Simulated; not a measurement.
## Simulated STM of Ir(111)-(√3×√3)R30°-Pb surface alloy

Wanted: filled- and empty-state images of Ir(111)-(√3×√3)R30°-Pb surface alloy.

Main program and level: unnamed code; plane-wave DFT, PBE, built-in PAW, in the first sound run; inputs show where later runs differ.

**1. The structure**

The cell holds 12 atoms: 11 Ir and 1 Pb. Its edges and angles: a = 4.703 Å, b = 4.703 Å, c = 24.031 Å, α = 90.0°, β = 90.0°, γ = 60.0°. Vacuum lies along c.

Coordinates:

```cif
data_structure
_symmetry_space_group_name_H-M 'P 1'
_symmetry_Int_Tables_number 1
_cell_length_a 4.7030
_cell_length_b 4.7030
_cell_length_c 24.0311
_cell_angle_alpha 90.000
_cell_angle_beta 90.000
_cell_angle_gamma 60.000
_cell_volume 460.32
loop_
_atom_site_label
_atom_site_type_symbol
_atom_site_fract_x
_atom_site_fract_y
_atom_site_fract_z
_atom_site_occupancy
Ir1 Ir 0.00000 0.00000 0.35371 1
Ir2 Ir 0.33333 0.33333 0.35371 1
Ir3 Ir 0.66667 0.66667 0.35371 1
Ir4 Ir 0.00000 0.66667 0.44597 1
Ir5 Ir 0.33333 0.00000 0.44597 1
Ir6 Ir 0.66667 0.33333 0.44597 1
Ir7 Ir 0.00000 0.33333 0.53822 1
Ir8 Ir 0.33333 0.66667 0.53822 1
Ir9 Ir 0.66667 0.00000 0.53822 1
Ir10 Ir 0.00000 0.00000 0.63048 1
Ir11 Ir 0.33333 0.33333 0.63048 1
Pb12 Pb 0.66667 0.66667 0.64629 1
```

**2. Relaxation**

The structure is relaxed first, because levels and dipoles at a surface follow the positions of the outer atoms.

input.yaml

```yaml
crystal:
  lattice:
    - [4.7030203061, 0.0, 0.0]
    - [2.3515101531, 4.0729350596, 0.0]
    - [0.0, 0.0, 24.0310751011]
  atoms:
    - { symbol: Ir, position: [0.0, 0.0, 0.3537086861] }
    - { symbol: Ir, position: [0.33333333, 0.33333333, 0.3537086861] }
    - { symbol: Ir, position: [0.66666667, 0.66666667, 0.3537086861] }
    - { symbol: Ir, position: [0.0, 0.66666667, 0.4459652757] }
    - { symbol: Ir, position: [0.33333333, 0.0, 0.4459652757] }
    - { symbol: Ir, position: [0.66666667, 0.33333333, 0.4459652757] }
    - { symbol: Ir, position: [0.0, 0.33333333, 0.5382218654] }
    - { symbol: Ir, position: [0.33333333, 0.66666667, 0.5382218654] }
    - { symbol: Ir, position: [0.66666667, 0.0, 0.5382218654] }
    - { symbol: Ir, position: [0.0, 0.0, 0.630478455] }
    - { symbol: Ir, position: [0.33333333, 0.33333333, 0.630478455] }
    - { symbol: Pb, position: [0.66666667, 0.66666667, 0.6462913139] }
kpoints:
  mp_grid: { grid: [7, 7, 1] }
hamiltonian:
  xc: pbe
scf:
  occupations: { method: fermi_dirac, width: 0.1 }
  convergence: { dr2_threshold: 1.0e-08 }
efield:
  axis: 3
  dipole_correction: true
  ramp_position: 0.97
  ramp_width: 0.06
relax:
  f_tol: 0.015
  max_steps: 90
  constraints: [{ sites: [0, 1, 2, 3, 4, 5] }]
output:
  write_potential: true
  write_density: true
  volumetric_format: npy
```

On the command line:

```bash
$ dft run input.yaml --threads 4 --pin off --max-ram 6144MiB --backend cpu --events-out ev --progress --plain --runs-dir out
```

Numbers of over 12 decimals in the logs are rounded to 6 here.

The program printed:

```text
Engine: dft, x86_64-unknown-linux-gnu
Pseudopotentials: kind: paw
Pseudopotential: Ir, paw, valence charge 17, recommended cutoff 420 eV (normal), Ir.paw
Pseudopotential: Pb, paw, valence charge 14, recommended cutoff 420 eV (normal), Pb.paw
Functional definition: PBE
  parameter kappa = 0.804
  parameter beta = 0.066725
  exchange = pbe_x(kappa = kappa, mu = beta*pi^2/3)
  correlation = pbe_c(beta = beta)
Crystal: 12 atoms, lattice volume = 460.318 Å³
Basis set: ecut = 420 eV, 8967 PW (Γ), exchange–correlation on 64×64×324 points (8 copies of the dense FFT grid, shifted against one another)
Bands: 121, of which v1, the nominal top of the filled ones, is band 101 counted from 1 (100 counted from 0)
Symmetry: 6 space group operations
Space group: P31m (ITA 157), of the structure as read, at distance tolerance 7.7e-5 Å
k-points: 8 of 49 (time reversal used)
Non-local potential: Ir, projectors of the file, l = 0: 3, l = 1: 2, l = 2: 2, l = 3: 1
Non-local potential: Pb, projectors of the file, l = 0: 2, l = 1: 2, l = 2: 2, l = 3: 2
PAW form: soft (Blöchl's): semilocal exchange-correlation on the pseudo side does not see the compensation charge
PAW one-centre angular grid: Ir, 590 points (default); XC on 64 Gauss nodes
PAW one-centre angular grid: Pb, 590 points (default); XC on 64 Gauss nodes
Initial density: superposition of atomic densities (neutral atoms: chi_scale 0, normalization atom), corrected by the library's trained network
Initial wavefunctions: pseudopotential atomic-orbital guess
Functional: x = pbe(κ = 0.804, μ = 0.219515), c = pbe(β = 0.066725)
SCF iter   1: F=—  HF=-143189.490955 eV  |F-HF|=—  |Δ(HF+E_count)|=         —  Δρ=8.46e-3  dr2=2.40e0  ethr=1.77e-3  p=0.098 e·Å  D=3.87e-2 V/Å  ΔV_dip=-0.93 eV  dr2_dipole=4.38e-1  V_vac-E_F(+/−)=4.30/5.23 eV  ⟨swp⟩=7.8  Hψ=4305  notcnv=0  defer=8
efield: sawtooth ramp at fractional position 0.9700 (set: `efield.ramp_position`, or a place that a band, a saddle search or an elastic batch's reference lends), width 0.0600; the density the first Hamiltonian is built on has a dipole p = 0.098 e·Å; the dipole correction subtracts the counter field D = 3.87e-2 V/Å, which shifts the + side's vacuum level by -0.93 eV against the − side's; the planar-averaged density in the ramp window peaks in size at 2.0e-5 e/Å³
preconditioner: auto → LDOS  [metal: Δε(μ)=0.033 eV  Ē_g=7.520 eV  σ=0.100 eV  W_gap=0.08  n_scr=96 (ndim 8)  ℏωp=18.4 eV  f_vac=0.563  D(μ)=13.16/eV (n_scr^D=94)  β→1.0]
SCF iter   2: F=—  HF=-143189.455346 eV  |F-HF|=—  |Δ(HF+E_count)|=   3.56e-2  Δρ=2.33e-3  dr2=2.89e-2  ethr=1.20e-3  p=0.110 e·Å  D=4.33e-2 V/Å  ΔV_dip=-1.04 eV  dr2_dipole=1.90e-5  V_vac-E_F(+/−)=4.39/5.43 eV  ⟨swp⟩=2.6  Hψ=1172  notcnv=0  defer=22
SCF iter   3: F=—  HF=-143189.453171 eV  |F-HF|=—  |Δ(HF+E_count)|=   2.18e-3  Δρ=1.35e-3  dr2=1.80e-2  ethr=1.44e-5  p=0.115 e·Å  D=4.53e-2 V/Å  ΔV_dip=-1.09 eV  dr2_dipole=1.26e-3  V_vac-E_F(+/−)=4.41/5.50 eV  ⟨swp⟩=3.1  Hψ=2083  notcnv=0  defer=23
SCF iter   4: F=—  HF=-143189.450513 eV  |F-HF|=—  |Δ(HF+E_count)|=   2.66e-3  Δρ=2.22e-4  dr2=7.15e-4  ethr=8.95e-6  p=0.116 e·Å  D=4.55e-2 V/Å  ΔV_dip=-1.09 eV  dr2_dipole=1.46e-10  V_vac-E_F(+/−)=4.39/5.48 eV  ⟨swp⟩=2.0  Hψ=1435  notcnv=0  defer=23
SCF iter   5: F=—  HF=-143189.450453 eV  |F-HF|=—  |Δ(HF+E_count)|=   6.05e-5  Δρ=8.17e-5  dr2=8.80e-5  ethr=3.56e-7  p=0.116 e·Å  D=4.58e-2 V/Å  ΔV_dip=-1.10 eV  dr2_dipole=1.39e-6  V_vac-E_F(+/−)=4.39/5.49 eV  ⟨swp⟩=3.2  Hψ=1885  notcnv=0  defer=23
SCF iter   6: F=—  HF=-143189.450478 eV  |F-HF|=—  |Δ(HF+E_count)|=   2.45e-5  Δρ=2.23e-5  dr2=3.81e-6  ethr=4.38e-8  p=0.117 e·Å  D=4.60e-2 V/Å  ΔV_dip=-1.11 eV  dr2_dipole=1.08e-7  V_vac-E_F(+/−)=4.38/5.49 eV  ⟨swp⟩=2.0  Hψ=1371  notcnv=0  defer=23
SCF iter   7: F=—  HF=-143189.451529 eV  |F-HF|=—  |Δ(HF+E_count)|=   1.05e-3  Δρ=8.90e-6  dr2=5.77e-7  ethr=1.89e-9  p=0.117 e·Å  D=4.61e-2 V/Å  ΔV_dip=-1.11 eV  dr2_dipole=4.25e-12  V_vac-E_F(+/−)=4.38/5.49 eV  ⟨swp⟩=2.5  Hψ=1773  notcnv=0  defer=21
SCF iter   8: F=—  HF=-143189.451529 eV  |F-HF|=—  |Δ(HF+E_count)|=   4.83e-7  Δρ=3.24e-6  dr2=1.50e-7  ethr=2.87e-10  p=0.117 e·Å  D=4.61e-2 V/Å  ΔV_dip=-1.11 eV  dr2_dipole=6.02e-9  V_vac-E_F(+/−)=4.38/5.49 eV  ⟨swp⟩=2.9  Hψ=1680  notcnv=0  defer=21
SCF iter   9: F=—  HF=-143189.451529 eV  |F-HF|=—  |Δ(HF+E_count)|=   1.37e-7  Δρ=1.18e-6  dr2=1.61e-8  ethr=7.49e-11  p=0.117 e·Å  D=4.62e-2 V/Å  ΔV_dip=-1.11 eV  dr2_dipole=4.71e-11  V_vac-E_F(+/−)=4.38/5.49 eV  ⟨swp⟩=2.2  Hψ=1453  notcnv=0  defer=21
SCF iter  10: F=-143189.451529 eV  HF=-143189.451529 eV  |F-HF|=1.03e-8  |Δ(HF+E_count)|=   5.97e-8  Δρ=3.61e-7  dr2=9.88e-10  ethr=4.98e-12  p=0.117 e·Å  D=4.62e-2 V/Å  ΔV_dip=-1.11 eV  dr2_dipole=3.77e-12  V_vac-E_F(+/−)=4.38/5.49 eV  ⟨swp⟩=10.0  Hψ=6898  notcnv=0
SCF 1 converged in 10 iterations: F = -143189.451529 eV  dr2 = 9.88e-10
  greatest PAW one-centre occupation: 1.000 electrons in one spin orbital (limit 2), on the Ir atom at site 5 (counted from 0), in its partial waves of l = 0
relax step   1: F+E_penalty+E_count = -143189.45152937 eV  Δ(F+E_penalty+E_count) = +0.000e0 eV  max|allowed force component| = 1.816e0 eV/Å  Δτ_max = 0.0000 Å  (10 SCF iters, accepted)
Initial density: handed on by an earlier stage of this run
Initial wavefunctions: those handed on with the density
iter 1 solved again at ethr=4.53e-4 eV; its pass at ethr=3.10e-3 eV (dr2=9.11e-1 eV) is discarded
SCF iter   1: F=—  HF=-143189.792034 eV  |F-HF|=—  |Δ(HF+E_count)|=         —  Δρ=5.10e-3  dr2=9.00e-1  ethr=4.53e-4  p=0.117 e·Å  D=4.62e-2 V/Å  ΔV_dip=-1.11 eV  dr2_dipole=3.78e-1  V_vac-E_F(+/−)=4.36/5.47 eV  ⟨swp⟩=1.1  Hψ=3918  notcnv=0  defer=21
efield: sawtooth ramp at fractional position 0.9700 (set: `efield.ramp_position`, or a place that a band, a saddle search or an elastic batch's reference lends), width 0.0600; the density the first Hamiltonian is built on has a dipole p = 0.117 e·Å; the dipole correction subtracts the counter field D = 4.62e-2 V/Å, which shifts the + side's vacuum level by -1.11 eV against the − side's; the planar-averaged density in the ramp window peaks in size at 3.3e-7 e/Å³
preconditioner: auto → LDOS  [metal: Δε(μ)=0.056 eV  Ē_g=7.476 eV  σ=0.100 eV  W_gap=0.14  n_scr=96 (ndim 8)  ℏωp=18.4 eV  f_vac=0.559  D(μ)=13.45/eV (n_scr^D=94)  β→1.0]
SCF iter   2: F=—  HF=-143189.779585 eV  |F-HF|=—  |Δ(HF+E_count)|=   1.24e-2  Δρ=1.95e-3  dr2=3.49e-2  ethr=4.48e-4  p=0.143 e·Å  D=5.64e-2 V/Å  ΔV_dip=-1.35 eV  dr2_dipole=1.36e-3  V_vac-E_F(+/−)=4.13/5.49 eV  ⟨swp⟩=2.5  Hψ=1475  notcnv=0  defer=21
[...]
relax step   4: F+E_penalty+E_count = -143190.11328754 eV  Δ(F+E_penalty+E_count) = -1.353e-1 eV  max|allowed force component| = 5.974e-1 eV/Å  Δτ_max = 0.1981 Å  (10 SCF iters, accepted)
[...]
relax step   5: F+E_penalty+E_count = -143190.20770717 eV  Δ(F+E_penalty+E_count) = -9.442e-2 eV  max|allowed force component| = 3.075e-1 eV/Å  Δτ_max = 0.2000 Å  (10 SCF iters, accepted)
[...]
relax step   6: F+E_penalty+E_count = -143190.22966035 eV  Δ(F+E_penalty+E_count) = -2.195e-2 eV  max|allowed force component| = 4.539e-2 eV/Å  Δτ_max = 0.1602 Å  (9 SCF iters, accepted)
SCF iter   1: F=—  HF=-143190.229142 eV  |F-HF|=—  |Δ(HF+E_count)|=         —  Δρ=3.11e-4  dr2=2.00e-3  ethr=3.62e-6  p=0.171 e·Å  D=6.72e-2 V/Å  ΔV_dip=-1.62 eV  dr2_dipole=5.91e-4  V_vac-E_F(+/−)=3.88/5.50 eV  ⟨swp⟩=3.2  Hψ=2232  notcnv=0  defer=23
efield: sawtooth ramp at fractional position 0.9700 (set: `efield.ramp_position`, or a place that a band, a saddle search or an elastic batch's reference lends), width 0.0600; the density the first Hamiltonian is built on has a dipole p = 0.171 e·Å; the dipole correction subtracts the counter field D = 6.72e-2 V/Å, which shifts the + side's vacuum level by -1.62 eV against the − side's; the planar-averaged density in the ramp window peaks in size at 3.4e-7 e/Å³
preconditioner: auto → LDOS  [metal: Δε(μ)=0.052 eV  Ē_g=7.226 eV  σ=0.100 eV  W_gap=0.13  n_scr=96 (ndim 8)  ℏωp=18.4 eV  f_vac=0.541  D(μ)=13.78/eV (n_scr^D=94)  β→1.0]
SCF iter   2: F=—  HF=-143190.229095 eV  |F-HF|=—  |Δ(HF+E_count)|=   4.68e-5  Δρ=1.05e-4  dr2=7.79e-5  ethr=9.97e-7  p=0.171 e·Å  D=6.71e-2 V/Å  ΔV_dip=-1.61 eV  dr2_dipole=8.13e-7  V_vac-E_F(+/−)=3.89/5.50 eV  ⟨swp⟩=2.0  Hψ=1162  notcnv=0  defer=23
SCF iter   3: F=—  HF=-143190.229083 eV  |F-HF|=—  |Δ(HF+E_count)|=   1.18e-5  Δρ=4.83e-5  dr2=2.83e-5  ethr=3.87e-8  p=0.170 e·Å  D=6.69e-2 V/Å  ΔV_dip=-1.61 eV  dr2_dipole=5.74e-8  V_vac-E_F(+/−)=3.89/5.50 eV  ⟨swp⟩=3.0  Hψ=1495  notcnv=0  defer=23
SCF iter   4: F=—  HF=-143190.229060 eV  |F-HF|=—  |Δ(HF+E_count)|=   2.30e-5  Δρ=1.23e-5  dr2=1.88e-6  ethr=1.41e-8  p=0.170 e·Å  D=6.70e-2 V/Å  ΔV_dip=-1.61 eV  dr2_dipole=6.61e-9  V_vac-E_F(+/−)=3.89/5.50 eV  ⟨swp⟩=2.2  Hψ=1429  notcnv=0  defer=23
SCF iter   5: F=—  HF=-143190.230101 eV  |F-HF|=—  |Δ(HF+E_count)|=   1.04e-3  Δρ=4.54e-6  dr2=2.31e-7  ethr=9.37e-10  p=0.170 e·Å  D=6.70e-2 V/Å  ΔV_dip=-1.61 eV  dr2_dipole=1.04e-8  V_vac-E_F(+/−)=3.89/5.50 eV  ⟨swp⟩=3.0  Hψ=1804  notcnv=0  defer=23
SCF iter   6: F=—  HF=-143190.230101 eV  |F-HF|=—  |Δ(HF+E_count)|=   2.11e-7  Δρ=1.72e-6  dr2=3.07e-8  ethr=1.15e-10  p=0.170 e·Å  D=6.70e-2 V/Å  ΔV_dip=-1.61 eV  dr2_dipole=4.57e-9  V_vac-E_F(+/−)=3.89/5.50 eV  ⟨swp⟩=2.1  Hψ=1404  notcnv=0  defer=23
SCF iter   7: F=-143190.230101 eV  HF=-143190.230101 eV  |F-HF|=3.00e-9  |Δ(HF+E_count)|=   9.74e-8  Δρ=4.17e-7  dr2=1.93e-9  ethr=4.98e-12  p=0.170 e·Å  D=6.70e-2 V/Å  ΔV_dip=-1.61 eV  dr2_dipole=2.48e-10  V_vac-E_F(+/−)=3.89/5.50 eV  ⟨swp⟩=10.8  Hψ=7071  notcnv=0
SCF 7 converged in 7 iterations: F = -143190.230101 eV  dr2 = 1.93e-9
  greatest PAW one-centre occupation: 1.000 electrons in one spin orbital (limit 2), on the Ir atom at site 3 (counted from 0), in its partial waves of l = 0
relax step   7: F+E_penalty+E_count = -143190.23010132 eV  Δ(F+E_penalty+E_count) = -4.410e-4 eV  max|allowed force component| = 3.713e-3 eV/Å  Δτ_max = 0.0169 Å  (7 SCF iters, accepted)
NSCF: frozen V_eff on 8 k-points
the band table was solved once a step of the walk had ended and its energy, with any forces and stress, was formed, with the checks that follow a solve (4879 applications of the Hamiltonian). They found nothing against the state; the energy, forces and stress were not computed again (output.eigenvalues in the input reference)
WARN: The output density's exchange-correlation potential varies sharply where the density is thin. Do not read a vacuum level from v_tot or v_xc, or from such a field of the output density. On a cell that repeats whose density bears no net charge and no dipole along the vacuum's axis use v_es (v_loc + v_h of the components); under efield.dipole_correction with no amplitude use v_es + v_field, which holds any externa [...]
SCF converged after 7 iterations
Free energy (F): -143190.230101 eV
Harris-Foulkes:  -143190.230101 eV  (|F-HF|=3.00e-9)
Internal energy: -143189.768593 eV  (E = F + TS)
E sigma→0 (E₀):  -143189.999347 eV
Entropy (-TS):   -0.461508 eV (-38.459 meV/atom)
Fermi energy:    6.538437 eV
Dipole field:    D = 0.066980 V/Å  (p = 0.170389 e·Å, saw-weighted, corrected)
Work function:   Φ+ = 3.8877 eV   Φ− = 5.4973 eV
Levels:          The Fermi level and band energies are counted from a zero that moves with the ramp; work functions are not
--- Per-component energies (eV) ---
  E_band       = -4526.247472
  E_kinetic    = 7126.108222
  E_local      = -309756.133704  (includes V_loc(G=0)·N_el)
  E_nonlocal   = 1153.268571
  E_hartree    = 151628.147872
  E_xc         = -3157.841985
  E_vxc        = -3419.085733  (∫ρ·V_xc dr)
  E_paw        = -111865.049970  (= ΣΔE_a)
  E_vpaw       = -2888.780336  (= ΣTr[D̂ρ^β])
  E_aug_tail   = 0.000648  (compensation charges beyond the density's cutoff)
  E_efield     = 0.005706  (sawtooth field / dipole correction)
  E_vefield    = 2.093535  (∫n·V_field dr)
  E_ewald      = 121681.726047
  E_smearing   = -0.461508  (= −TS)
  E_closure    = -0.000000  (closes the sum)
  Σ components = -143190.230101   (vs F -143190.230101, Δ=0.00e0)
--- Forces (eV/Å), atoms counted from 1 ---
  atom   1  Ir     0.00000000    -0.00000000     0.06829922
  atom   2  Ir     0.00000000    -0.00000000     0.06829922
  atom   3  Ir     0.00000000    -0.00000000     0.48913128
  atom   4  Ir    -0.02313539     0.00000000    -0.20607336
  atom   5  Ir     0.01156770    -0.02003584    -0.20607336
  atom   6  Ir     0.01156770     0.02003584    -0.20607336
  atom   7  Ir    -0.00185630     0.00321521    -0.00090922
  atom   8  Ir     0.00371260    -0.00000000    -0.00090922
  atom   9  Ir    -0.00185630    -0.00321521    -0.00090922
  atom  10  Ir    -0.00000000    -0.00000000    -0.00346014
  atom  11  Ir     0.00000000     0.00000000    -0.00346014
  atom  12  Pb     0.00000000    -0.00000000     0.00215237
  max |Σ_I F_I| component: 1.41e-5 eV/Å
--- Band table (eV; the first three rows and the last of 8) ---
  k-point 0: bands = [... 97 lower, 6.1797, 6.1797, 6.2711, 6.4182, 6.6334, 6.9177, 6.9609, 6.9609, ... 16 higher]
  k-point 1: bands = [... 97 lower, 5.8279, 6.1616, 6.3385, 6.4690, 6.6245, 6.8768, 6.9953, 7.0085, ... 16 higher]
  k-point 2: bands = [... 97 lower, 6.0395, 6.2512, 6.4539, 6.6156, 6.7382, 6.8394, 6.9277, 7.0198, ... 16 higher]
  k-point 7: bands = [... 97 lower, 6.1283, 6.2924, 6.2947, 6.3440, 6.5920, 6.7214, 6.8804, 6.9462, ... 16 higher]
--- Relaxed structure (7 steps of the walk, 7 accepted, 0 SCFs on fresh bases) ---
  F+E_penalty+E_count = -143190.23010132 eV   max|allowed force component| = 3.713e-3 eV/Å
  atoms:
    - { symbol: Ir, position: [0.0, 0.0, 0.3537086861] }
    - { symbol: Ir, position: [0.333333, 0.333333, 0.3537086861] }
    - { symbol: Ir, position: [0.666667, 0.666667, 0.3537086861] }
    - { symbol: Ir, position: [1.6666666935449825e-9, 0.666667, 0.4459652757] }
    - { symbol: Ir, position: [0.333333, 1.6666666750412651e-9, 0.4459652757] }
    - { symbol: Ir, position: [0.666667, 0.333333, 0.4459652757] }
    - { symbol: Ir, position: [-0.00347763, 0.336811, 0.538239] }
    - { symbol: Ir, position: [0.336811, 0.666667, 0.538239] }
    - { symbol: Ir, position: [0.666667, -0.00347763, 0.538239] }
    - { symbol: Ir, position: [-1.263058067286415e-18, 0, 0.628809] }
    - { symbol: Ir, position: [0.333333, 0.333333, 0.628809] }
    - { symbol: Pb, position: [0.666667, 0.666667, 0.685241] }
```

Elapsed: 55 s, on 4 threads of Intel Xeon Platinum 8488C (Sapphire Rapids), shared host; peak memory 1.5 GiB.

The steps of the relaxation:

| step | energy less that of the first step (eV) | largest force component (eV/Å) |
| --- | --- | --- |
| 1 | 0.0000 | 1.8160 |
| 2 | -0.3221 | 1.1698 |
| 3 | -0.5264 | 0.8000 |
| 4 | -0.6618 | 0.5974 |
| 5 | -0.7562 | 0.3075 |
| 6 | -0.7781 | 0.0454 |
| 7 | -0.7786 | 0.0037 |

The run keeps the 6 symmetry operations that it works with, so distortions that break them were not tested.

The atoms that moved most (Å):

| atom | dx | dy | dz | length |
| --- | --- | --- | --- | --- |
| Pb12 | 0.000 | 0.000 | 0.936 | 0.936 |
| Ir11 | 0.000 | 0.000 | -0.040 | 0.040 |
| Ir10 | 0.000 | 0.000 | -0.040 | 0.040 |
| Ir9 | -0.008 | -0.014 | 0.000 | 0.016 |
| Ir7 | -0.008 | 0.014 | 0.000 | 0.016 |
| Ir8 | 0.016 | 0.000 | 0.000 | 0.016 |

This step gave:

```yaml
energy_at_zero_smearing: -143189.9993 eV
work_function_upper_face: 3.888 eV
work_function_lower_face: 5.497 eV
dipole_along_the_normal: 0.1704 e·Å
step_between_the_vacuum_levels: -1.610 eV
```

The relaxation took 7 steps and lowered the energy by 0.78 eV; the largest force on the free atoms ends at 0.0037 eV/Å.

The work function of the upper face is 3.89 eV.

(Part 1 of 3 ends here.)

[Logs are printed without paths, hosts, clocks, repeated set-up lines and the standing remarks that a program may print on its own settings, such as how far it seeks lower states.]

[Hosts, paths, dates, database ids (printed as entryN), source tags and the programs' standing remarks are cut or masked in the printed files.]
